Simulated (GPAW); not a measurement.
Computed results, one entry a study.

```
Si K ELNES/XANES of diamond-type (Si)₁₋ₓ(Ge)ₓ at x = 0.875 from DFT
1.0
     0.00000    5.62962    5.62962
     5.62962    0.00000    5.62962
     5.62962    5.62962    0.00000
Ge Si
14 2
Direct
  0.99948 0.00072 0.99986
  0.12266 0.13057 0.12346
  0.00045 0.00076 0.50003
  0.12581 0.12596 0.62464
  0.12634 0.62410 0.12353
  0.99949 0.50106 0.50013
  0.12288 0.62420 0.63009
  0.50090 0.99440 0.00196
  0.62458 0.12384 0.12547
  0.50104 0.00175 0.50055
  0.62548 0.12758 0.62540
  0.50468 0.50035 0.00018
  0.50111 0.50409 0.49298
  0.62451 0.62664 0.62363
  0.99779 0.50237 0.00188
  0.63308 0.62271 0.12128
# method: X-ray absorption from dipole matrix elements to empty bands, plane-wave PAW PBE (and 2 further levels or steps)
# program: GPAW 26.7.0
# settings of one run: absorber element Si, edge K, core hole XCH, cutoff 400 eV, 3×3×3 k-mesh, smearing width 0.1 eV, charge keyword -1 e, hole distance 7.961 Å, k mesh spectrum 4×4×4, empty bands 183, core width tabulated 0.48 eV
# cost: 6 runs, 17 min in all on 4 MPI ranks of Arm Neoverse V2, shared host (the runs of this entry)
# notes: The mesh is coarse (0.24 Å⁻¹ between points), so small maxima may be mesh ripples.
# absorber and edge: Si K, atom 5 of the ground-state input (counted from 1)
# surroundings: 1 Si at 2.37 Å and 3 Ge at 2.42 Å (tetrahedral)
# highest intensity below 16 eV: 3.2 eV above the zero, height 2.14
# photon energy of the zero, with the added terms: 1836.8 eV (raw 1851.7 eV; uncertain by a few eV)
```

[Logs are printed without paths, hosts, clocks, repeated set-up lines and the standing remarks that a program may print on its own settings, such as how far it seeks lower states.]

[Hosts, paths, dates, database ids (printed as entryN), source tags and the programs' standing remarks are cut or masked in the printed files.]

[Lists of maxima count a maximum above −3 eV only where it reaches 4 % of the highest in the window and stands out from its surroundings by 2 % of it (1.5 % where it reaches 55 %); shoulders and weaker maxima are passed over, and of the rest the first, up to two pre-edge ones and the few strongest are named.]
